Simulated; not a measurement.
# WO2 monolayer (1T): modes against uniaxial strain along the armchair direction, normal to a, with the width clamped, part 2 of 3

Wanted: the shifts of the zone-centre modes of WO2 monolayer (1T) with strain.

DFT LDA, scalar-relativistic, plane waves, PAW; PAW set soft_1.

So far: The structure; A rough relaxation first; Relaxation.

## 4. Tight relaxation

Phonons need small forces and stress, so the relaxation is finished with tight tolerances on 18×18×1 k points.

The input, input.yaml:

```yaml
crystal:
  lattice:
    - [2.8549170673, 0.0, 0.0]
    - [-1.4274585337, 2.4724307059, 0.0]
    - [0.0, 0.0, 28.308]
  atoms:
    - { symbol: W, position: [0.0, 0.0, 0.3532570298] }
    - { symbol: O, position: [0.3333333333, 0.6666666667, 0.3950417703] }
    - { symbol: O, position: [0.6666666667, 0.3333333333, 0.3114722893] }
  periodic: [true, true, false]
kpoints:
  mp_grid: { grid: [18, 18, 1] }
hamiltonian:
  xc: lda
  pseudopotentials: { kind: paw, paw: { folder: soft_1 }, xc_functional: pbe }
scf:
  occupations: { method: methfessel_paxton, width: 0.2 }
output:
  forces: true
  stress: true
  eigenvalues: true
  write_density: true
  write_potential: true
  elf: true
  volumetric_format: npy
relax:
  adjacent_minimum: "off"
  f_tol: 0.001
  max_steps: 60
  cell: { stress_2d_tol: 0.002 }
```

On the command line:

```
> dft run input.yaml --threads 4 --pin off --max-ram 16384MiB --backend cpu --events-out ev --progress --plain --runs-dir out
```

Numbers of over 12 decimals in the logs are rounded to 6 here.

The log of the run:

```text
[...]
Crystal: 3 atoms, lattice volume = 199.814 Å³
Basis set: ecut = 420 eV, 3923 PW (Γ)
Bands: 17, of which v1, the nominal top of the filled ones, is band 13 counted from 1 (12 counted from 0)
Symmetry: 12 space group operations
[...]
k-points: 37 of 324
[...]
--- Relaxed structure (2 steps of the walk, 2 accepted, 1 SCFs on fresh bases) ---
[...]
cell:  # Å, volume = 199.7641 Å³
    - [2.854557, 2.8863779399689932e-11, 0]
    - [-1.427279, 2.472119, 0]
    - [0, 0, 28.308]
  atoms:
    - { symbol: W, position: [0, 0, 0.353257] }
    - { symbol: O, position: [0.333333, 0.666667, 0.395048] }
    - { symbol: O, position: [0.666667, 0.333333, 0.311466] }
[key lines of the parts left out:]
SCF converged after 6 iterations
Free energy (F): -11240.971513 eV
Fermi energy:    -6.251735 eV
P = ½ c Tr σ = 0.0010 N/m
```

It took 2.7 s on 4 threads of AMD EPYC 9R45, shared host; peak memory 0.59 GiB; 9.8 s of CPU time.

Little changed from the start: no atom moved by 0.005 Å and no cell edge by 0.1 %.

This step gave:

```
area per atom : 2.352 Å²
```

Valence density in the ac plane at fractional y = 0.333, with atoms of O within 0.2 Å of it. It is the smooth field of the valence electrons, not physical close to the nuclei.

Ten steps, logarithmic in the rise over the least value, from '_' (0.0 e/Å³) to '@' (5.7 e/Å³), each cell a mean:
```
______________________________
______________________________
______________________________
______________________________
______________________________
______________________________
______________________________
______________________________
______________________________
______________________________
______________________________
______________________________
______________________________
..............______________..
==++++++++==----::::::::::----
++********++++==++++++++++==++
==--------==++##%%@@@@@@%%##++
____________..::::------::::..
______________________________
______________________________
______________________________
______________________________
______________________________
______________________________
```
Columns run along a (2.9 Å), rows up along c (28.3 Å). Atoms in or near the plane, at fractional coordinates: O at (0.67, 0.31).

ELF in the ac plane at fractional y = 0.333, with atoms of O within 0.2 Å of it. It is the smooth field of the valence electrons, not physical close to the nuclei.

Ten even steps from '0' (0.00) to '9' (0.80), each cell a mean:
```
000000000000000
000000000000000
000000000000000
000000000000000
000000000000000
000000000000000
000000000000000
000000000000000
000000000000000
000000000000000
000000000000000
000000000000000
000000000000000
223322100000001
566665311000113
234432234454432
521125899878998
100001345666543
000000000000000
000000000000000
000000000000000
000000000000000
000000000000000
000000000000000
```
Columns run along a (2.9 Å), rows up along c (28.3 Å). Atoms in or near the plane, at fractional coordinates: O at (0.67, 0.31).

Electrostatic potential energy in the ac plane at fractional y = 0.333, with atoms of O within 0.2 Å of it. With pseudopotentials it is smooth inside the atoms' cores, unlike the true potential.

Ten even steps from '_' (-23 eV) to '@' (0 eV), each cell a mean:
```
@@@@@@@@@@@@@@@@@@@@@@@@@@@@@@
@@@@@@@@@@@@@@@@@@@@@@@@@@@@@@
@@@@@@@@@@@@@@@@@@@@@@@@@@@@@@
@@@@@@@@@@@@@@@@@@@@@@@@@@@@@@
@@@@@@@@@@@@@@@@@@@@@@@@@@@@@@
@@@@@@@@@@@@@@@@@@@@@@@@@@@@@@
@@@@@@@@@@@@@@@@@@@@@@@@@@@@@@
@@@@@@@@@@@@@@@@@@@@@@@@@@@@@@
@@@@@@@@@@@@@@@@@@@@@@@@@@@@@@
@@@@@@@@@@@@@@@@@@@@@@@@@@@@@@
@@@@@@@@@@@@@@@@@@@@@@@@@@@@@@
@@@@@@@@@@@@@@@@@@@@@@@@@@@@@@
@@@@@@@@@@@@@@@@@@@@@@@@@@@@@@
@@@@@@@@@@@@@@@@@@@@@@@@@@@@@@
**++++++++**####%%%%%%%%%%####
____________::====++++++====::
############**..__________..**
@@@@@@@@@@@@@@@@@@@@%%@@@@@@@@
@@@@@@@@@@@@@@@@@@@@@@@@@@@@@@
@@@@@@@@@@@@@@@@@@@@@@@@@@@@@@
@@@@@@@@@@@@@@@@@@@@@@@@@@@@@@
@@@@@@@@@@@@@@@@@@@@@@@@@@@@@@
@@@@@@@@@@@@@@@@@@@@@@@@@@@@@@
@@@@@@@@@@@@@@@@@@@@@@@@@@@@@@
```
Columns run along a (2.9 Å; values clipped at the 3rd and 97th percentile), rows up along c (28.3 Å). Atoms in or near the plane, at fractional coordinates: O at (0.67, 0.31).

The largest force component left is 0.059 meV/Å, within the tolerances set.

## 5. Zone-centre response at rest

Phonons follow from the second derivative of the energy, found here by linear response.

The modes at rest are the reference of the series.

input.yaml, the sections that differ from step 4:

```yaml
crystal:
  lattice:
    - [2.8545574223, 0.0, 0.0]
    - [-1.4272787112, 2.4721192442, 0.0]
    - [0.0, 0.0, 28.308]
  atoms:
    - { symbol: W, position: [0.0, 0.0, 0.3532570298] }
    - { symbol: O, position: [0.3333333333, 0.6666666667, 0.3950480672] }
    - { symbol: O, position: [0.6666666667, 0.3333333333, 0.3114659924] }
  periodic: [true, true, false]
output:
  eigenvalues: true
phonons:
  method: dfpt
# kpoints, hamiltonian, scf: as in step 4
# relax: removed
```

The log of the run:

```text
Warning: crystal.symmetry: narrowed to the stabiliser of the run's FFT grids — unitary ops 12 → 6. A phonons.method: dfpt run fills in the rows of the dynamical matrix that it does not solve by its symmetry operations, which is exact only for operations that map its FFT grids onto themselves: filled in by any other, the frequencies could depend on the order in which like atoms are typed, or, by more than the grids' own error, on where the crystal sits among the grids' points. Excluded: 6 operations. The run can therefore solve more perturbations, solve them on more k-points, or both, and cost more. [rest of the remark cut]
[...]
Crystal: 3 atoms, lattice volume = 199.764 Å³
Basis set: ecut = 420 eV, 3923 PW (Γ), exchange–correlation on 40×40×384 points (8 copies of the dense FFT grid, shifted against one another)
Bands: 17, of which v1, the nominal top of the filled ones, is band 13 counted from 1 (12 counted from 0)
Symmetry: 12 space group operations
k-points: 91 of 324 (irreducible under 2 space group operations, time reversal used)
[...]
SCF iter   1: F=—  HF=-11243.316633 eV  |F-HF|=—  |Δ(HF+E_count)|=         —  Δρ=6.77e-2  dr2=9.90e0  ethr=3.10e-3  ⟨swp⟩=11.6  Hψ=13344  notcnv=0
[...]
SCF iter  10: F=-11240.971462 eV  HF=-11240.971462 eV  |F-HF|=2.91e-11  |Δ(HF+E_count)|=  3.53e-10  S|Δr|=    0.00e0  Δρ=2.79e-8  dr2=1.14e-12  ethr=1.00e-12  ⟨swp⟩=16.9  Hψ=14816  notcnv=0
SCF 1 converged in 10 iterations: F = -11240.971462 eV  dr2 = 1.14e-12
[...]
DFPT response loops at Γ: preconditioner auto → none (partly filled bands, converged f_vac=0.812); β = 0.50; Broyden in place of MSR1
SCF converged after 10 iterations
[...]
Free energy (F): -11240.971462 eV
[...]
Internal energy: -11240.970313 eV  (E = F + TS)
E sigma→0 (E₀):  -11240.971175 eV
Entropy (-TS):   -0.001149 eV (-0.383 meV/atom)
Fermi energy:    -6.251777 eV
[...]
--- Band table (eV; the first three rows and the last of 91) ---
  k-point 0: bands = [... 9 lower, -10.6734, -9.7537, -9.7537, -6.7144, -6.7144, -5.5353, -2.5071, -1.5864]
  k-point 1: bands = [... 9 lower, -10.5660, -9.9971, -9.8507, -6.7216, -6.5942, -5.5220, -2.3397, -1.7322]
  k-point 2: bands = [... 9 lower, -10.6291, -10.3087, -10.0849, -6.7885, -6.2843, -5.4605, -2.1446, -1.7223]
  k-point 90: bands = [... 9 lower, -12.1066, -11.5946, -10.5405, -6.3346, -5.7074, -3.5104, -1.0822, -0.4249]
--- Phonons (Γ-DFPT): 6 representative perturbations + reference, on 91 of 324 k-points (Σ response iterations 35) ---
  ASR residual: 3.547e-5 → 0.000e0 eV/Å²; symmetrization residual: 1.613e-5 eV/Å²
  The last average, over the group as it would stand without the narrowing to the FFT grids, took up to 4.038e-7 eV/Å² of the zone centre's force constants
  ASR residual per site (eV/Å²): 1.94e-5 3.46e-5 3.55e-5
  Γ frequencies (cm⁻¹): 0.00 0.00 0.00 354.88 354.88 411.68 411.68 586.37 627.12
  non-analytic LO–TO correction: not included (Born effective charges unavailable; polar crystals: no LO–TO splitting at Γ)
```

The job ended after 20 s (4 threads; peak memory 1.2 GiB).

This step gave:

| Quantity | Value |
| --- | --- |
| sum-rule residual before enforcement | 3.55e-5 eV/Å² |
| point group | -3m |
| highest optical mode at the zone centre (no LO-TO term) | 627.1 cm⁻¹ |
| lowest optical zone-centre mode | 354.9 cm⁻¹ |

Patterns of degenerate modes are one choice out of their space. Modes at Γ, with each element's share of the kinetic energy:

| mode | frequency (cm⁻¹) | symmetry | W % | O % |
| --- | --- | --- | --- | --- |
| 1 | 0.0 | acoustic | 85 | 15 |
| 2 | 0.0 | acoustic | 85 | 15 |
| 3 | 0.0 | acoustic | 85 | 15 |
| 4 | 354.9 | Eu | 15 | 85 |
| 5 | 354.9 | Eu | 15 | 85 |
| 6 | 411.7 | Eg | 0 | 100 |
| 7 | 411.7 | Eg | 0 | 100 |
| 8 | 586.4 | A2u | 15 | 85 |
| 9 | 627.1 | A1g | 0 | 100 |

Displacements in mode 5 (354.9 cm⁻¹), the largest set to 1:
```
W1  -0.17  0.00  0.00
O2   1.00  0.00  0.00
O3   1.00  0.00  0.00
```

Displacements in mode 9 (627.1 cm⁻¹), the largest set to 1:
```
W1   0.00  0.00  0.00
O2   0.00  0.00 -1.00
O3   0.00  0.00  1.00
```

Before it was imposed, the acoustic sum rule was missed by 3.5e-5 eV/Å². Small misses are needed for a sound result but don't prove that mesh and cutoff are converged. The lowest optical mode is real, 355 cm⁻¹.

## 6. A member of the series: uniaxial strain of +5 % along the armchair direction, normal to a, with the width clamped

The cell takes a uniaxial strain of +5 % along the armchair direction, normal to a, with the width clamped. The cell is held, and the atoms relax in it.

input.yaml, the sections that differ from step 5:

```yaml
crystal:
  lattice:
    - [2.8545574223, 0.0, 0.0]
    - [-1.4272787112, 2.5957252063, 0.0]
    - [0.0, 0.0, 28.308]
  atoms:
    - { symbol: W, position: [0.0, 0.0, 0.3532570298] }
    - { symbol: O, position: [0.3238263521, 0.6476527041, 0.3939093872] }
    - { symbol: O, position: [0.6761736479, 0.3523472959, 0.3126046724] }
  periodic: [true, true, false]
output:
  forces: true
  stress: true
  eigenvalues: true
relax:
  adjacent_minimum: "off"
  f_tol: 0.001
  max_steps: 60
# kpoints, hamiltonian, scf: as in step 5
# phonons: removed
```

The log of the run:

```text
[...]
--- Relaxed structure (5 steps of the walk, 5 accepted, 0 SCFs on fresh bases) ---
  F+E_penalty+E_count = -11240.91399083 eV   max|allowed force component| = 1.664e-4 eV/Å
  cell:  # Å, volume = 209.7523 Å³
    - [2.8545574223, 2.74928191867424e-11, 0.0]
    - [-1.427278711175, 2.595725, 0.0]
    - [0.0, 0.0, 28.308]
  atoms:
    - { symbol: W, position: [0, 0, 0.353257] }
    - { symbol: O, position: [0.321513, 0.643025, 0.393619] }
    - { symbol: O, position: [0.678487, 0.356975, 0.312895] }
[key lines of the parts left out:]
SCF converged after 3 iterations
Free energy (F): -11240.913991 eV
Fermi energy:    -6.036654 eV
P = ½ c Tr σ = -4.9299 N/m
```

Run time: 7.3 s. Hardware: 4 threads; peak memory 0.66 GiB.

The steps of the relaxation:

| step | energy less that of the first step (eV) | largest force component (eV/Å) |
| --- | --- | --- |
| 1 | 0.0000 | 0.1752 |
| 2 | -0.0024 | 0.0643 |
| 3 | -0.0028 | 0.0233 |
| 4 | -0.0028 | 0.0001 |
| 5 | -0.0028 | 0.0002 |

The run keeps the 4 symmetry operations that it works with, so distortions that break them were not tested.

The atoms that moved most (Å):

| atom | dx | dy | dz | length |
| --- | --- | --- | --- | --- |
| O3 | 0.000 | 0.012 | 0.008 | 0.015 |
| O2 | 0.000 | -0.012 | -0.008 | 0.015 |

The relaxed structure:

```xyz
3
Lattice="2.8546 0.0000 0.0000 -1.4273 2.5957 0.0000 0.0000 0.0000 28.3080" Properties=species:S:1:pos:R:3
W     0.0000    0.0000   10.0000
O     0.0000    1.6691   11.1426
O     1.4273    0.9266    8.8574
```

Numbers from this step:

| Property | Result |
| --- | --- |
| area per atom | 2.47 Å² |

The largest force component left is 0.17 meV/Å.

## 7. Modes of this member: uniaxial strain of +5 % along the armchair direction, normal to a, with the width clamped

The zone-centre modes follow for uniaxial strain of +5 % along the armchair direction, normal to a, with the width clamped.

input.yaml, the sections that differ from step 6:

```yaml
crystal:
  lattice:
    - [2.8545574223, 0.0, 0.0]
    - [-1.4272787112, 2.5957252063, 0.0]
    - [0.0, 0.0, 28.308]
  atoms:
    - { symbol: W, position: [0.0, 0.0, 0.3532570298] }
    - { symbol: O, position: [0.3215125088, 0.6430250177, 0.3936186879] }
    - { symbol: O, position: [0.6784874912, 0.3569749823, 0.3128953717] }
  periodic: [true, true, false]
output:
  eigenvalues: true
phonons:
  method: dfpt
# kpoints, hamiltonian, scf: as in step 6
# relax: removed
```

The log of the run:

```text
[...]
Crystal: 3 atoms, lattice volume = 209.752 Å³
Basis set: ecut = 420 eV, 4043 PW (Γ), exchange–correlation on 40×40×384 points (8 copies of the dense FFT grid, shifted against one another)
Bands: 17, of which v1, the nominal top of the filled ones, is band 13 counted from 1 (12 counted from 0)
Symmetry: 4 space group operations
k-points: 91 of 324 (irreducible under 2 space group operations, time reversal used)
[...]
SCF iter   1: F=—  HF=-11243.382903 eV  |F-HF|=—  |Δ(HF+E_count)|=         —  Δρ=6.73e-2  dr2=1.03e1  ethr=3.10e-3  ⟨swp⟩=11.2  Hψ=13142  notcnv=0
[...]
SCF iter  11: F=-11240.913923 eV  HF=-11240.913923 eV  |F-HF|=1.64e-11  |Δ(HF+E_count)|=  5.71e-10  S|Δr|=    0.00e0  Δρ=4.28e-8  dr2=2.97e-12  ethr=1.00e-12  ⟨swp⟩=16.8  Hψ=14869  notcnv=0
SCF 1 converged in 11 iterations: F = -11240.913923 eV  dr2 = 2.97e-12
[...]
SCF converged after 11 iterations
[...]
Free energy (F): -11240.913923 eV
[...]
Internal energy: -11240.913282 eV  (E = F + TS)
E sigma→0 (E₀):  -11240.913763 eV
Entropy (-TS):   -0.000641 eV (-0.214 meV/atom)
Fermi energy:    -6.036702 eV
[...]
--- Band table (eV; the first three rows and the last of 91) ---
  k-point 0: bands = [... 9 lower, -10.4467, -9.8682, -9.6243, -7.1708, -6.1567, -5.0631, -2.6355, -1.5795]
  k-point 1: bands = [... 9 lower, -10.3987, -10.0839, -9.7055, -7.1244, -6.0541, -5.0448, -2.5189, -1.5707]
  k-point 2: bands = [... 9 lower, -10.7477, -10.1455, -9.9092, -7.0751, -5.7867, -4.9864, -2.3041, -1.5399]
  k-point 90: bands = [... 9 lower, -12.0546, -11.3405, -10.3303, -6.0550, -5.6182, -3.2627, -1.1080, -0.6221]
[...]
ASR residual: 8.558e-5 → 0.000e0 eV/Å²; symmetrization residual: 4.154e-6 eV/Å²
[...]
ASR residual per site (eV/Å²): 8.56e-5 5.69e-5 5.91e-5
  Γ frequencies (cm⁻¹): 0.00 0.00 0.00 331.58 340.56 391.32 408.68 556.11 602.53
[...]
```

The job ended after 27 s (4 threads; peak memory 1.2 GiB).

Numbers from this step:

```
sum-rule residual before enforcement                    : 8.56e-5 eV/Å²
point group                                             : 2/m
highest optical mode at the zone centre (no LO-TO term) : 602.5 cm⁻¹
lowest optical zone-centre mode                         : 331.6 cm⁻¹
```

Patterns of degenerate modes are one choice out of their space. The modes at Γ (shares of kinetic energy by element, %):

| mode | frequency (cm⁻¹) | symmetry | W % | O % |
| --- | --- | --- | --- | --- |
| 1 | 0.0 | acoustic | 85 | 15 |
| 2 | 0.0 | acoustic | 85 | 15 |
| 3 | 0.0 | acoustic | 85 | 15 |
| 4 | 331.6 | Bu | 15 | 85 |
| 5 | 340.6 | Au | 15 | 85 |
| 6 | 391.3 | Bg | 0 | 100 |
| 7 | 408.7 | Ag | 0 | 100 |
| 8 | 556.1 | Bu | 15 | 85 |
| 9 | 602.5 | Ag | 0 | 100 |

The lowest optical mode is real, 332 cm⁻¹, and the highest lies at 602.5 cm⁻¹.

Between step 5 and this run (strain 5 %) the value for the highest optical mode at the zone centre (no LO-TO term) moves from 627 cm⁻¹ to 603 cm⁻¹ (-4 %).

## 8. A member of the series: uniaxial strain of -3 % along the armchair direction, normal to a, with the width clamped

The cell takes a uniaxial strain of -3 % along the armchair direction, normal to a, with the width clamped. The cell is held, and the atoms relax in it.

input.yaml, the sections that differ from step 7:

```yaml
crystal:
  lattice:
    - [2.8545574223, 0.0, 0.0]
    - [-1.4272787112, 2.3979556668, 0.0]
    - [0.0, 0.0, 28.308]
  atoms:
    - { symbol: W, position: [0.0, 0.0, 0.3532570298] }
    - { symbol: O, position: [0.3385299262, 0.6770598524, 0.3956134762] }
    - { symbol: O, position: [0.6614700738, 0.3229401476, 0.3109005834] }
  periodic: [true, true, false]
output:
  forces: true
  stress: true
  eigenvalues: true
relax:
  adjacent_minimum: "off"
  f_tol: 0.001
  max_steps: 60
# kpoints, hamiltonian, scf: as in step 7
# phonons: removed
```

The log of the run:

```text
[...]
Crystal: 3 atoms, lattice volume = 193.771 Å³
Basis set: ecut = 420 eV, 3799 PW (Γ)
Bands: 17, of which v1, the nominal top of the filled ones, is band 13 counted from 1 (12 counted from 0)
Symmetry: 4 space group operations
[...]
k-points: 91 of 324
[...]
--- Relaxed structure (5 steps of the walk, 5 accepted, 0 SCFs on fresh bases) ---
  F+E_penalty+E_count = -11240.94862814 eV   max|allowed force component| = 5.763e-5 eV/Å
  cell:  # Å, volume = 193.7712 Å³
    - [2.8545574223, 2.9760268191491784e-11, 0.0]
    - [-1.427278711175, 2.397956, 0.0]
    - [0.0, 0.0, 28.308]
  atoms:
    - { symbol: W, position: [0, 0, 0.3532570298] }
    - { symbol: O, position: [0.341084, 0.682169, 0.395905] }
    - { symbol: O, position: [0.658916, 0.317831, 0.310609] }
[key lines of the parts left out:]
SCF converged after 2 iterations
Free energy (F): -11240.948628 eV
Fermi energy:    -6.402144 eV
P = ½ c Tr σ = 3.3585 N/m
```

It took 7.3 s on 4 threads; peak memory 0.65 GiB; 28 s of CPU time.

[end of part 2 of 3]

[Logs are printed without paths, hosts, clocks, repeated set-up lines and the standing remarks that a program may print on its own settings, such as how far it seeks lower states.]

[Hosts, paths, dates, database ids (printed as entryN), source tags and the programs' standing remarks are cut or masked in the printed files.]
